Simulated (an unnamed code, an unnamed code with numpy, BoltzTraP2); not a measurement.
# CdSnS2 (invented, alpha-NaFeO2 type): deformation potentials from strained cells, part 2 of 2

Aim: how do the band edges of CdSnS2 (invented, alpha-NaFeO2 type) move and split under small strains? The cell was relaxed beforehand at this level; its volume lies 5.6 % over that of the starting entry.

unnamed code; DFT PBE, scalar-relativistic, plane waves, PAW.

So far. Step 5 (Strained cell: uniform, -0.5 %): The pressure is 0.98 GPa.

### Step 9. Strained cell: along z, -0.5 %

The opposite sign, so that central differences cancel the even orders.

The cell differs from the one that the last finished run ended in (a 6.942 → 6.881 Å, b 6.942 → 6.881 Å, c 6.942 → 6.881 Å, α 33.8 → 34.1°, β 33.8 → 34.1°, γ 33.8 → 34.1°).

File input.yaml:

```yaml
crystal:
  lattice:
    - [2.0174439463, 1.1647719738, 6.4747183789]
    - [-2.0174439463, 1.1647719738, 6.4747183789]
    - [0.0, -2.3295434426, 6.4747184689]
  atoms:
    - { symbol: Cd, position: [1.0, 0.0, 0.0] }
    - { symbol: Sn, position: [0.5, 0.5, 0.5] }
    - { symbol: S, position: [0.2558395048, 0.2558395048, 0.2558395048] }
    - { symbol: S, position: [0.7441604952, 0.7441604952, 0.7441604952] }
kpoints:
  mp_grid: { grid: [9, 9, 9] }
hamiltonian:
  xc: pbe
scf:
  occupations: { method: gaussian, width: 0.01 }
  n_extra_bands: 7
output:
  forces: true
  stress: true
  eigenvalues: true
  eigenstates:
    kpoints:
      - [0.0, 0.0, 0.5]
      - [0.0, 0.5, 0.0]
      - [0.5, 0.0, 0.0]
      - [-0.24970334, -0.499969148, 0.24974458]
      - [-0.24970334, 0.24974458, -0.499969148]
      - [-0.499969148, -0.24970334, 0.24974458]
      - [0.5, 0.5, 0.5]
      - [-0.444050798, 0.5, 0.444050798]
      - [-0.444050798, 0.444050798, 0.5]
      - [0.5, -0.444050798, 0.444050798]
  write_potential: true
  volumetric_format: npy
relax:
  adjacent_minimum: "off"
  f_tol: 0.002
  max_steps: 30
```

On the command line:

```sh
$ dft run input.yaml --threads 2 --pin off --max-ram 5120MiB --backend cpu --events-out ev --progress --plain --runs-dir out
```

Numbers of over 12 decimals in the logs are rounded to 6 here.

Output:

```text
[...]
Crystal: 4 atoms, lattice volume = 91.288 Å³
Basis set: ecut = 420 eV, 1761 PW (Γ), FFT grids on a1−a2, a2, −a2+a3, exchange–correlation on 54×96×54 points (8 copies of the dense FFT grid, shifted against one another)
Bands: 30, of which v1, the nominal top of the filled ones, is band 23 counted from 1 (22 counted from 0)
Symmetry: 12 space group operations
[...]
--- Relaxed structure (2 steps of the walk, 2 accepted, 0 SCFs on fresh bases) ---
  F+E_penalty+E_count = -16084.61091812 eV   max|allowed force component| = 1.983e-3 eV/Å
  atoms:
    - { symbol: Cd, position: [1.0, 0.0, 5.551115123125783e-17] }
    - { symbol: Sn, position: [0.5, 0.5, 0.500000] }
    - { symbol: S, position: [0.255805, 0.255805, 0.255805] }
    - { symbol: S, position: [0.744195, 0.744195, 0.744195] }
[key lines of the parts left out:]
SCF converged after 6 iterations
Free energy (F): -16084.610918 eV
Fermi energy:    9.524642 eV
P = ⅓ Tr σ = 0.3042 GPa (3.042 kbar)
```

Wall time 10 s (2 threads of Intel Xeon Platinum 8375C at 2.90GHz (Ice Lake), shared host); peak memory 0.56 GiB.

From the run's Fermi level; bands 1 to 23 are filled. Levels at the listed points:

| k1 | k2 | k3 | band 21 (eV) | band 22 (eV) | band 23 (eV) | band 24 (eV) | band 25 (eV) | band 26 (eV) |
| --- | --- | --- | --- | --- | --- | --- | --- | --- |
| 0 | 0 | 0.5 | -3.054 | -2.901 | -1.55 | 0.1454 | 2.913 | 3.527 |
| 0 | 0.5 | 0 | -3.054 | -2.901 | -1.55 | 0.1454 | 2.913 | 3.527 |
| 0.5 | 0 | 0 | -3.054 | -2.901 | -1.55 | 0.1454 | 2.913 | 3.527 |
| -0.2497 | -0.5 | 0.2497 | -2.966 | -2.861 | -1.702 | 0.2523 | 2.846 | 3.318 |
| -0.2497 | 0.2497 | -0.5 | -2.966 | -2.861 | -1.702 | 0.2523 | 2.846 | 3.318 |
| -0.5 | -0.2497 | 0.2497 | -2.966 | -2.861 | -1.702 | 0.2523 | 2.846 | 3.318 |
| 0.5 | 0.5 | 0.5 | -2.088 | -2.088 | -0.3249 | 0.3953 | 2.98 | 2.98 |
| -0.4441 | 0.5 | 0.4441 | -2.078 | -2.04 | -0.2175 | 0.8983 | 2.572 | 2.837 |
| -0.4441 | 0.4441 | 0.5 | -2.078 | -2.04 | -0.2175 | 0.8983 | 2.572 | 2.837 |
| 0.5 | -0.4441 | 0.4441 | -2.078 | -2.04 | -0.2175 | 0.8983 | 2.572 | 2.837 |

### Step 10. Deformation potentials

Levels of different cells share no zero. Differences between bands need none; single edges are taken against a deep semicore band.

This step: DFT PBE, scalar-relativistic, plane waves, PAW (unnamed code with numpy post-processing).

This step gave:

* modulus for uniform scaling (Voigt): 62.9 GPa
* conduction volume potential: -1.066 eV, from the deepest semicore band
* valence volume potential: -3.594 eV, from the deepest semicore band
* longitudinal constants: 97.7, 97.7, 88 GPa, along x, y and z of the run's Cartesian frame, ions relaxed
* effective acoustic potentials: 2.21, 3.51 eV, electrons and holes, as the scattering model takes them: the volume part, with a shear part where a uniaxial potential or b and d were obtained; below cubic symmetry the r.m.s. over the strain directions that were run, each counted once
* bulk modulus: 62.7 GPa
* volume deformation potential of the gap: 2.528 eV, dE_gap/dlnV
* pressure coefficient of the gap: -39.6 meV/GPa

Central differences at +-0.005; hydro per unit volume strain; mean over a degenerate set; potential at the nuclei: smooth potential under a Gaussian of 0.2 Å, mean over atoms; neither reference gives absolute potentials. Deformation, by row:

| strain | band | point | kx (Å⁻¹) | ky (Å⁻¹) | kz (Å⁻¹) | dE/d(strain), from the electrostatic potential at the nuclei (eV) | the same from the deepest semicore band (eV) | lowest branch less the mean (eV) | highest branch less the mean (eV) |
| --- | --- | --- | --- | --- | --- | --- | --- | --- | --- |
| hydro | conduction | L | 0 | 0.899 | -0.161 | - | -1.066 | - | - |
| hydro | conduction | (0.25,0.5,0.75) | 0.39 | 0.675 | -0.483 | - | -1.08 | - | - |
| hydro | conduction | T | 0 | 0 | -0.483 | - | -3.247 | - | - |
| hydro | valence | (0.44,0.5,0.56) | 0.087 | 0.151 | -0.483 | - | -3.594 | - | - |
| xx | conduction | L | 0 | 0.899 | -0.161 | - | -4.929 | - | - |
| xx | conduction | L | 0.779 | -0.45 | -0.161 | - | 0.869 | - | - |
| xx | conduction | (0.25,0.5,0.75) | 0.39 | 0.675 | -0.483 | - | -0.375 | - | - |
| xx | conduction | (0.25,0.5,0.75) | 0.779 | 0 | -0.483 | - | 1.106 | - | - |
| xx | conduction | T | 0 | 0 | -0.483 | - | -4.356 | - | - |
| xx | valence | (0.44,0.5,0.56) | 0.087 | 0.151 | -0.483 | - | -3.603 | - | - |
| xx | valence | (0.44,0.5,0.56) | 0.174 | 0 | 0.483 | - | -4.475 | - | - |
| zz | conduction | L | 0 | 0.899 | -0.161 | - | -1.075 | - | - |
| zz | conduction | (0.25,0.5,0.75) | 0.39 | 0.675 | -0.483 | - | -3.395 | - | - |
| zz | conduction | T | 0 | 0 | -0.483 | - | -1.087 | - | - |
| zz | valence | (0.44,0.5,0.56) | 0.087 | 0.151 | -0.483 | - | -3.044 | - | - |

One per cent more volume, by uniform scaling, moves the gap of 0.37 eV by +25 meV.

### Step 11. Results

```yaml
modulus_for_uniform_scaling_voigt: 62.9 GPa
conduction_volume_potential: -1.066 eV, from the deepest semicore band
valence_volume_potential: -3.594 eV, from the deepest semicore band
longitudinal_constants: 97.7, 97.7, 88 GPa, along x, y and z of the run's Cartesian frame, ions relaxed
effective_acoustic_potentials: 2.21, 3.51 eV, electrons and holes, as the scattering model takes them: the volume part, with a shear part where a uniaxial potential or b and d were obtained; below cubic symmetry the r.m.s. over the strain directions that were run, each counted once
bulk_modulus: 62.7 GPa
volume_deformation_potential_of_the_gap: 2.528 eV, dE_gap/dlnV
pressure_coefficient_of_the_gap: -39.6 meV/GPa
```

In words: The gap changes by 2.53 eV per unit of uniform volume strain, and by -40 meV per GPa of hydrostatic pressure. Uniform shrinking of the cell narrows the gap. Differences between bands need no reference. Shifts of a single edge depend on the reference, and the one used here is not absolute. Spin–orbit coupling is left out, which can shift and split bands of the heavier elements. The structure was built on a prototype and is not known to exist; its stability against other structures was not tested. A valley off the symmetry points is so flat that its masses mean little at room temperature.

[Launcher and loader lines and one remark on files are left out of these logs.]

[Logs are printed without paths, hosts, clocks, repeated set-up lines and the standing remarks that a program may print on its own settings, such as how far it seeks lower states.]

[Hosts, paths, dates, database ids (printed as entryN), source tags and the programs' standing remarks are cut or masked in the printed files.]
